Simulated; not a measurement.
## Gaps and decay in MgBr2/SnS2 stacks

How do the layer thicknesses change the gap of MgBr2/SnS2? The crystals are MgBr2 1T layers and SnS2 1T layers, on a common net of side 3.755 Å (-2.0 % and +2.0 % against typed lattice constants near PBE's). Layer spacings come from each crystal relaxed along the normal on that net, and the joins take the mean spacing. The stacks are then relaxed. The first steps treat the bulk crystals alone.

Calculated with an electronic-structure code; PBE+D3(BJ) DFT, plane waves, PAW files, in the first sound run; inputs show where later runs differ.

## 1. The structure

Symmetry: P-3m1, No. 164, trigonal system. Conventional cell: a = 3.755 Å, b = 3.755 Å, c = 6.260 Å, α = 90.00°, β = 90.00°, γ = 120.00°. Nearest to Br lie 3 Mg at 2.64 Å. Nearest to Mg lie 6 Br at 2.64 Å. Farther neighbours and most contacts between anions are not listed.

## 2. Relaxing along the normal, strain -0.0196, crystal MgBr2 1T layers

The crystal is held to the common net and relaxed along the normal.

input.yaml

```yaml
crystal:
  lattice:
    - [3.755, 0.0, 0.0]
    - [-1.8775, 3.2519253912, 0.0]
    - [0.0, 0.0, 6.26]
  atoms:
    - { symbol: Br, position: [0.3333333333, 0.6666666667, 0.0] }
    - { symbol: Mg, position: [0.0, 0.0, 0.2396166134] }
    - { symbol: Br, position: [0.6666666667, 0.3333333333, 0.4792332268] }
kpoints:
  mp_grid: { grid: [8, 8, 4] }
scf:
  occupations: { method: fixed }
  max_iter: 120
hamiltonian:
  xc: pbe
  dispersion: d3bj
output: {}
relax:
  f_tol: 0.01
  max_steps: 40
  cell: { fix: [a, b, angles] }
```

Run with:

```sh
dft run input.yaml --threads 4 --pin off --max-ram 10240MiB --backend cpu --events-out ev --progress --plain --runs-dir out
```

Numbers of over 12 decimals in the logs are rounded to 6 here.

The log of the run:

```text
Engine: dft, x86_64-unknown-linux-gnu
Pseudopotentials: kind: paw
Pseudopotential: Br, paw, valence charge 7, recommended cutoff 420 eV (normal), Br.paw
Pseudopotential: Mg, paw, valence charge 10, recommended cutoff 420 eV (normal), Mg.paw
Functional definition: PBE
  parameter kappa = 0.804
  parameter beta = 0.066725
  exchange = pbe_x(kappa = kappa, mu = beta*pi^2/3)
  correlation = pbe_c(beta = beta)
Crystal: 3 atoms, lattice volume = 76.441 Å³
Basis set: ecut = 420 eV, 1521 PW (Γ), exchange–correlation on 54×54×90 points (8 copies of the dense FFT grid, shifted against one another)
Bands: 16, of which v1, the nominal top of the filled ones, is band 12 counted from 1 (11 counted from 0)
Symmetry: 12 space group operations
Space group: P-3m1 (ITA 164), of the structure as read, at distance tolerance 4.2e-5 Å
k-points: 35 of 256
Non-local potential: Br, projectors of the file, l = 0: 2, l = 1: 2, l = 2: 2
Non-local potential: Mg, projectors of the file, l = 0: 3, l = 1: 2, l = 2: 1
PAW form: soft (Blöchl's): semilocal exchange-correlation on the pseudo side does not see the compensation charge
PAW one-centre angular grid: Br, 110 points (default); XC on 64 Gauss nodes
PAW one-centre angular grid: Mg, 110 points (default); XC on 64 Gauss nodes
Initial density: superposition of atomic densities (neutral atoms: chi_scale 0, normalization atom), corrected by the library's trained network
Initial wavefunctions: pseudopotential atomic-orbital guess
Functional: x = pbe(κ = 0.804, μ = 0.219515), c = pbe(β = 0.066725)
SCF iter   1: F=—  HF=-7495.410441 eV  |F-HF|=—  |Δ(HF+E_count)|=         —  Δρ=5.11e-4  dr2=1.24e-4  ethr=1.77e-3  ⟨swp⟩=5.6  Hψ=2798  notcnv=0  defer=64
preconditioner: auto → Resta (q_TF=auto, 2.249 Å⁻¹)  ε∞=3.0  [insulator: Δε(μ)=4.629 eV  Ē_g=12.101 eV  n_scr=22 (ndim 8)  ℏωp=17.0 eV  f_vac=0.033  ε∞_Penn≈3.0]
SCF iter   2: F=—  HF=-7495.409937 eV  |F-HF|=—  |Δ(HF+E_count)|=   5.04e-4  Δρ=3.58e-4  dr2=8.97e-5  ethr=5.15e-7  ⟨swp⟩=3.0  Hψ=1606  notcnv=0  defer=70
SCF iter   3: F=—  HF=-7495.409961 eV  |F-HF|=—  |Δ(HF+E_count)|=   2.44e-5  Δρ=9.89e-5  dr2=3.76e-6  ethr=3.74e-7  ⟨swp⟩=2.0  Hψ=862  notcnv=0  defer=70
SCF iter   4: F=—  HF=-7495.409970 eV  |F-HF|=—  |Δ(HF+E_count)|=   8.33e-6  Δρ=4.01e-5  dr2=1.05e-6  ethr=1.57e-8  ⟨swp⟩=2.0  Hψ=840  notcnv=0  defer=70
SCF iter   5: F=—  HF=-7495.409970 eV  |F-HF|=—  |Δ(HF+E_count)|=   5.92e-8  Δρ=1.82e-5  dr2=2.48e-7  ethr=4.38e-9  ⟨swp⟩=2.6  Hψ=782  notcnv=0  defer=70
SCF iter   6: F=-7495.409970 eV  HF=-7495.409970 eV  |F-HF|=3.44e-8  |Δ(HF+E_count)|=   4.65e-8  Δρ=9.14e-6  dr2=5.54e-8  ethr=4.17e-10  ⟨swp⟩=5.0  Hψ=1940  notcnv=0
SCF 1 converged in 6 iterations: F = -7495.409970 eV  dr2 = 5.54e-8
  greatest PAW one-centre occupation: 1.000 electrons in one spin orbital (limit 2), on the Mg atom at site 1 (counted from 0), in its partial waves of l = 0
relax step   1: F+E_penalty+E_count = -7495.40996959 eV  Δ(F+E_penalty+E_count) = +0.000e0 eV  max|allowed force component| = 2.211e-1 eV/Å  Δτ_max = 0.0000 Å  P = +1.813 GPa  Ω = 76.441 Å³  fix = [a, b, alpha, beta, gamma]  reactions: a +2.003, b +2.003 GPa  (6 SCF iters, dr2 threshold 1.00e-7 eV, accepted)
Crystal: 3 atoms, lattice volume = 76.599 Å³
Initial density: handed on by an earlier stage of this run
Initial wavefunctions: those handed on with the density
iter 1 solved again at ethr=8.92e-6 eV; its pass at ethr=3.10e-3 eV (dr2=2.14e-3 eV) is discarded
SCF iter   1: F=—  HF=-7495.411581 eV  |F-HF|=—  |Δ(HF+E_count)|=         —  Δρ=1.68e-3  dr2=2.36e-3  ethr=8.92e-6  ⟨swp⟩=3.3  Hψ=3192  notcnv=0  defer=35
automatic band count: iteration 1 solves 15 bands in place of 16: the levels show a gap, and the empty bands left out lie too high to hold charge; the band table lists the bands solved (type scf.n_extra_bands for more)
preconditioner: auto → Resta (q_TF=auto, 2.248 Å⁻¹)  ε∞=3.2  [insulator: Δε(μ)=4.464 eV  Ē_g=11.475 eV  n_scr=22 (ndim 8)  ℏωp=17.0 eV  f_vac=0.025  ε∞_Penn≈3.2]
SCF iter   2: F=—  HF=-7495.411079 eV  |F-HF|=—  |Δ(HF+E_count)|=   5.01e-4  Δρ=9.42e-4  dr2=7.88e-4  ethr=8.92e-6  ⟨swp⟩=2.1  Hψ=621  notcnv=0  defer=35
SCF iter   3: F=—  HF=-7495.410932 eV  |F-HF|=—  |Δ(HF+E_count)|=   1.47e-4  Δρ=1.43e-4  dr2=1.92e-5  ethr=3.28e-6  ⟨swp⟩=2.4  Hψ=837  notcnv=0  defer=35
SCF iter   4: F=—  HF=-7495.410941 eV  |F-HF|=—  |Δ(HF+E_count)|=   8.60e-6  Δρ=3.86e-5  dr2=1.26e-6  ethr=8.01e-8  ⟨swp⟩=2.2  Hψ=879  notcnv=0  defer=16
SCF iter   5: F=-7495.410942 eV  HF=-7495.410942 eV  |F-HF|=3.55e-8  |Δ(HF+E_count)|=   1.38e-6  Δρ=8.60e-6  dr2=3.58e-8  ethr=1.25e-9  ⟨swp⟩=5.0  Hψ=2187  notcnv=0
SCF 2 converged in 5 iterations: F = -7495.410942 eV  dr2 = 3.58e-8
relax step   2: F+E_penalty+E_count = -7495.41094201 eV  Δ(F+E_penalty+E_count) = -9.724e-4 eV  max|allowed force component| = 2.049e-1 eV/Å  Δτ_max = 0.0573 Å  P = +0.383 GPa  Ω = 76.599 Å³  energy of the carried Pulay correction = -1.081e-5 eV  fix = [a, b, alpha, beta, gamma]  reactions: a +0.949, b +0.949 GPa  (5 SCF iters, dr2 threshold 3.00e-7 eV, accepted)
Crystal: 3 atoms, lattice volume = 77.061 Å³
iter 1 solved again at ethr=4.75e-6 eV; its pass at ethr=3.10e-3 eV (dr2=1.14e-3 eV) is discarded
SCF iter   1: F=—  HF=-7495.417776 eV  |F-HF|=—  |Δ(HF+E_count)|=         —  Δρ=1.01e-3  dr2=1.09e-3  ethr=4.75e-6  ⟨swp⟩=3.0  Hψ=3168  notcnv=0  defer=35
automatic band count: iteration 1 solves 15 bands in place of 16: the levels show a gap, and the empty bands left out lie too high to hold charge; the band table lists the bands solved (type scf.n_extra_bands for more)
preconditioner: auto → Resta (q_TF=auto, 2.246 Å⁻¹)  ε∞=3.1  [insulator: Δε(μ)=4.551 eV  Ē_g=11.541 eV  n_scr=22 (ndim 8)  ℏωp=16.9 eV  f_vac=0.033  ε∞_Penn≈3.1]
SCF iter   2: F=—  HF=-7495.417546 eV  |F-HF|=—  |Δ(HF+E_count)|=   2.30e-4  Δρ=5.44e-4  dr2=2.78e-4  ethr=4.53e-6  ⟨swp⟩=2.3  Hψ=704  notcnv=0  defer=34
SCF iter   3: F=—  HF=-7495.417495 eV  |F-HF|=—  |Δ(HF+E_count)|=   5.17e-5  Δρ=9.89e-5  dr2=1.40e-5  ethr=1.16e-6  ⟨swp⟩=2.7  Hψ=807  notcnv=0  defer=32
SCF iter   4: F=—  HF=-7495.417498 eV  |F-HF|=—  |Δ(HF+E_count)|=   2.93e-6  Δρ=2.75e-5  dr2=6.80e-7  ethr=5.83e-8  ⟨swp⟩=2.2  Hψ=723  notcnv=0  defer=35
SCF iter   5: F=-7495.417499 eV  HF=-7495.417499 eV  |F-HF|=2.91e-8  |Δ(HF+E_count)|=   9.42e-7  Δρ=5.43e-6  dr2=1.90e-8  ethr=1.25e-9  ⟨swp⟩=5.1  Hψ=2038  notcnv=0
SCF 3 converged in 5 iterations: F = -7495.417499 eV  dr2 = 1.90e-8
relax step   3: F+E_penalty+E_count = -7495.41749856 eV  Δ(F+E_penalty+E_count) = -6.557e-3 eV  max|allowed force component| = 4.448e-3 eV/Å  Δτ_max = 0.0358 Å  P = +0.938 GPa  Ω = 77.061 Å³  energy of the carried Pulay correction = -4.225e-5 eV  fix = [a, b, alpha, beta, gamma]  reactions: a +1.360, b +1.360 GPa  (5 SCF iters, dr2 threshold 3.00e-7 eV, accepted)
[...]
relax step   4: F+E_penalty+E_count = -7495.41759938 eV  Δ(F+E_penalty+E_count) = -1.008e-4 eV  max|allowed force component| = 1.619e-3 eV/Å  Δτ_max = 0.0045 Å  P = +0.918 GPa  Ω = 77.290 Å³  energy of the carried Pulay correction = -5.773e-5 eV  fix = [a, b, alpha, beta, gamma]  reactions: a +1.350, b +1.350 GPa  (4 SCF iters, dr2 threshold 2.20e-8 eV, accepted)
[...]
relax step   5: F+E_penalty+E_count = -7495.41760981 eV  Δ(F+E_penalty+E_count) = -1.043e-5 eV  max|allowed force component| = 2.625e-4 eV/Å  Δτ_max = 0.0020 Å  P = +0.890 GPa  Ω = 77.425 Å³  energy of the carried Pulay correction = -6.687e-5 eV  fix = [a, b, alpha, beta, gamma]  reactions: a +1.333, b +1.333 GPa  (4 SCF iters, dr2 threshold 6.72e-9 eV, accepted)
Initial wavefunctions: pseudopotential atomic-orbital guess (no wavefunctions were taken with the density)
iter 1 solved again at ethr=1.76e-6 eV; its pass at ethr=3.10e-3 eV (dr2=4.21e-4 eV) is discarded
SCF iter   1: F=—  HF=-7495.417662 eV  |F-HF|=—  |Δ(HF+E_count)|=         —  Δρ=1.84e-5  dr2=1.67e-8  ethr=1.76e-6  ⟨swp⟩=3.4  Hψ=4255  notcnv=0  defer=70
eigensolver tolerance schedule: the retry pair's looser diagonalisation over-reported the residual by 25285.20 of it (diagonalisation noise at an unbounded share of the residual, at the tolerance the schedule requests for it); recorded, not acted on — ethr = c·dr2/N_el stays at c = 1.0e-1
preconditioner: auto → Resta (q_TF=auto, 2.244 Å⁻¹)  ε∞=3.0  [insulator: Δε(μ)=4.555 eV  Ē_g=12.004 eV  n_scr=22 (ndim 8)  ℏωp=16.9 eV  f_vac=0.034  ε∞_Penn≈3.0]
SCF iter   2: F=—  HF=-7495.417669 eV  |F-HF|=—  |Δ(HF+E_count)|=   6.82e-6  Δρ=9.54e-6  dr2=5.96e-9  ethr=6.94e-11  ⟨swp⟩=4.0  Hψ=1479  notcnv=0  defer=69
SCF iter   3: F=—  HF=-7495.417671 eV  |F-HF|=—  |Δ(HF+E_count)|=   1.77e-6  Δρ=2.78e-6  dr2=8.62e-10  ethr=2.48e-11  ⟨swp⟩=2.1  Hψ=925  notcnv=0  defer=69
SCF iter   4: F=—  HF=-7495.417671 eV  |F-HF|=—  |Δ(HF+E_count)|=   1.48e-7  Δρ=4.70e-7  dr2=8.91e-11  ethr=3.59e-12  ⟨swp⟩=2.0  Hψ=814  notcnv=0  defer=69
SCF iter   5: F=-7495.417671 eV  HF=-7495.417671 eV  |F-HF|=3.27e-11  |Δ(HF+E_count)|=   2.12e-9  Δρ=7.62e-8  dr2=3.72e-12  ethr=1.00e-12  ⟨swp⟩=7.0  Hψ=2808  notcnv=0
SCF 6 converged in 5 iterations: F = -7495.417671 eV  dr2 = 3.72e-12
relax step   6: F+E_penalty+E_count = -7495.41767074 eV  Δ(F+E_penalty+E_count) = -6.092e-5 eV  max|allowed force component| = 2.318e-4 eV/Å  Δτ_max = 0.0000 Å  P = +0.889 GPa  Ω = 77.425 Å³  fix = [a, b, alpha, beta, gamma]  reactions: a +1.332, b +1.332 GPa  stress off target by 1.92e-3 GPa on what of the cell is left free  SCF on the basis re-selected at this cell (its energy is not comparable with the rows above)  (5 SCF iters)
basis re-selected at this cell: Δ(F+E_penalty+E_count) = -6.092e-5 eV, ΔP = -0.001 GPa vs the last step (what re-selecting the basis moved, of the pressure what is left beyond the Pulay correction that the steps carried, after the strain that the cell walked since its last selection, with what the two solves' SCF thresholds leave and, on support functions, any second-order correction that the steps lacked; it is no m [...]
SCF converged after 5 iterations
Free energy (F): -7495.417671 eV
Harris-Foulkes:  -7495.417671 eV  (|F-HF|=3.27e-11)
Internal energy: -7495.417671 eV  (E = F + TS)
E sigma→0 (E₀):  -7495.417671 eV
Fermi energy:    2.963865 eV
--- Per-component energies (eV) ---
  E_band       = -395.322717
  E_kinetic    = 345.033503
  E_local      = -2376.248398  (includes V_loc(G=0)·N_el)
  E_nonlocal   = 236.299490
  E_hartree    = 848.957559
  E_xc         = -559.323450
  E_vxc        = -246.293926  (∫ρ·V_xc dr)
  E_paw        = -4786.123190  (= ΣΔE_a)
  E_vpaw       = -52.028505  (= ΣTr[D̂ρ^β])
  E_aug_tail   = -0.000005  (compensation charges beyond the density's cutoff)
  E_ewald      = -1203.207065
  E_disp       = -0.806115  (pairwise vdW)
  E_smearing   = -0.000000  (= −TS)
  E_closure    = 0.000000  (closes the sum)
  Σ components = -7495.417671   (vs F -7495.417671, Δ=0.00e0)
--- Forces (eV/Å), atoms counted from 1 ---
  atom   1  Br     0.00000000    -0.00000000    -0.00023179
  atom   2  Mg    -0.00000000    -0.00000000     0.00000000
  atom   3  Br    -0.00000000     0.00000000     0.00023179
  max |Σ_I F_I| component: 1.85e-17 eV/Å
--- Stress (GPa, compression-positive) ---
        1.332291       0.000000      -0.000000
        0.000000       1.332291       0.000000
       -0.000000       0.000000       0.001919
  P = ⅓ Tr σ = 0.8888 GPa (8.888 kbar)
--- Relaxed structure (5 steps of the walk, 5 accepted, 1 SCFs on fresh bases) ---
  F+E_penalty+E_count = -7495.41767074 eV   max|allowed force component| = 2.318e-4 eV/Å   (the final SCF, on the basis selected at the relaxed cell)
  cell:  # Å, volume = 77.4254 Å³
    - [3.755000, 0, 0]
    - [-1.877500, 3.251925, 0]
    - [0, 0, 6.340641]
  atoms:
    - { symbol: Br, position: [0.333333, 0.666667, -0.00240029] }
    - { symbol: Mg, position: [0, 0, 0.239617] }
    - { symbol: Br, position: [0.666667, 0.333333, 0.481634] }
```

It took 2.4 s on 4 threads of Intel Xeon Platinum 8488C (Sapphire Rapids), shared host; peak memory 0.42 GiB.

The steps of the relaxation:

| step | energy less that of the first step (eV) | largest force component (eV/Å) | pressure (GPa) | volume (Å³) |
| --- | --- | --- | --- | --- |
| 1 | 0.0000 | 0.2211 | 1.81 | 76.44 |
| 2 | -0.0010 | 0.2049 | 0.38 | 76.60 |
| 3 | -0.0075 | 0.0044 | 0.94 | 77.06 |
| 4 | -0.0076 | 0.0016 | 0.92 | 77.29 |
| 5 | -0.0076 | 0.0003 | 0.89 | 77.43 |
| 6* | -0.0077 | 0.0002 | 0.89 | 77.43 |

Relaxation steps marked * repeat the geometry before them on a plane-wave basis chosen anew for their cell, so energy and pressure can jump there.

The run keeps the 12 symmetry operations that it works with, so distortions that break them were not tested.

| conventional cell, symmetrised | before | after | change |
| --- | --- | --- | --- |
| a (Å) | 3.755 | 3.755 | -0.0 % |
| b (Å) | 3.755 | 3.755 | -0.0 % |
| c (Å) | 6.260 | 6.341 | +1.3 % |
| volume (Å³/atom) | 25.48 | 25.81 | +1.3 % |

The atoms that moved most (Å, as changes of fractional coordinates times the final cell):

| atom | dx | dy | dz | length |
| --- | --- | --- | --- | --- |
| Br1 | 0.000 | 0.000 | -0.015 | 0.015 |
| Br3 | 0.000 | 0.000 | 0.015 | 0.015 |

Final coordinates:

```xyz
3
Lattice="3.7550 0.0000 0.0000 -1.8775 3.2519 0.0000 0.0000 0.0000 6.3406" Properties=species:S:1:pos:R:3 pbc="T T T"
Br    0.0000    2.1680   -0.0152
Mg    0.0000    0.0000    1.5193
Br    1.8775    1.0840    3.0539
```

This step gave:

* free energy: -7495.4177 eV
* Fermi energy: 2.964 eV
* pressure: 0.8888 GPa

The relaxation ends with a largest force component of 2.3e-4 eV/Å.

## 3. The bulk crystal and its band edges, strain -0.0196, crystal MgBr2 1T layers

This step: PBE DFT, plane waves, PAW files.

The band edges of this cell are searched, off the mesh as well.

input.yaml

```yaml
crystal:
  lattice:
    - [3.755, 0.0, 0.0]
    - [-1.8775, 3.2519253912, 0.0]
    - [0.0, 0.0, 6.3406412155]
  atoms:
    - { symbol: Br, position: [0.3333333333, 0.6666666667, -0.0024002875] }
    - { symbol: Mg, position: [0.0, 0.0, 0.2396166134] }
    - { symbol: Br, position: [0.6666666667, 0.3333333333, 0.4816335143] }
kpoints:
  mp_grid: { grid: [8, 8, 4] }
  band_path: { path: [VBM, CBM], npoints: 24 }
scf:
  occupations: { method: fixed }
  max_iter: 120
hamiltonian:
  xc: pbe
output:
  eigenvalues: true
checkpoint:
  write: MgBr2.run
  compress: false
  write_wavefunctions: false
```

The log of the run:

```text
[...]
Crystal: 3 atoms, lattice volume = 77.425 Å³
Basis set: ecut = 420 eV, 1533 PW (Γ)
Bands: 16, of which v1, the nominal top of the filled ones, is band 12 counted from 1 (11 counted from 0)
Symmetry: 12 space group operations
[...]
k-points: 35 of 256
[...]
SCF iter   1: F=—  HF=-7494.611946 eV  |F-HF|=—  |Δ(HF+E_count)|=         —  Δρ=5.31e-4  dr2=1.50e-4  ethr=1.77e-3  ⟨swp⟩=5.7  Hψ=2799  notcnv=0  defer=64
[...]
SCF iter   6: F=-7494.611620 eV  HF=-7494.611620 eV  |F-HF|=1.76e-10  |Δ(HF+E_count)|=   3.70e-8  Δρ=2.96e-6  dr2=3.79e-9  ethr=1.68e-10  ⟨swp⟩=5.6  Hψ=2512  notcnv=0
SCF 1 converged in 6 iterations: F = -7494.611620 eV  dr2 = 3.79e-9
[...]
NSCF: frozen V_eff on 34 k-points
[...]
SCF converged after 6 iterations
Free energy (F): -7494.611620 eV
[...]
Internal energy: -7494.611620 eV  (E = F + TS)
E sigma→0 (E₀):  -7494.611620 eV
Fermi energy:    2.963850 eV
[...]
--- Band table (eV; the first three rows and the last of 35) ---
  k-point 0: bands = [... 8 lower, 2.5735, 2.9088, 2.9639, 2.9639, 7.5188, 9.1128, 12.1417, 12.1417]
  k-point 1: bands = [... 8 lower, 2.6086, 2.6086, 2.9264, 2.9264, 8.1217, 9.1469, 12.0500, 12.0500]
  k-point 2: bands = [... 8 lower, 2.6550, 2.6550, 2.8777, 2.8777, 8.7839, 9.1066, 11.9769, 11.9769]
  k-point 34: bands = [... 8 lower, 0.5603, 1.0248, 2.3331, 2.3992, 9.4670, 10.2243, 10.5323, 12.6155]
```

Wall time 1.4 s (4 threads); peak memory 0.39 GiB.

The column dr2 measures how far the density is from self-consistency, as an energy; F and HF (Harris–Foulkes) agree once it is small.

Numbers from this step:

- free energy: -7494.6116 eV
- gap on the k-mesh: 4.555 eV
- gap on path: 4.555 eV, by band count; negative where bands overlap
- edge places on path: 0, 0 1/A along the path

Levels at VBM (eV): -3.55, -0.39, -0.39, -0.06, 0.00, 0.00, 4.55, 6.15.

The searched edges give 4.55 eV, as on the mesh.

(Continued in part 2 of 5.)

[Logs are printed without paths, hosts, clocks, repeated set-up lines and the standing remarks that a program may print on its own settings, such as how far it seeks lower states.]

[Hosts, paths, dates, database ids (printed as entryN), source tags and the programs' standing remarks are cut or masked in the printed files.]
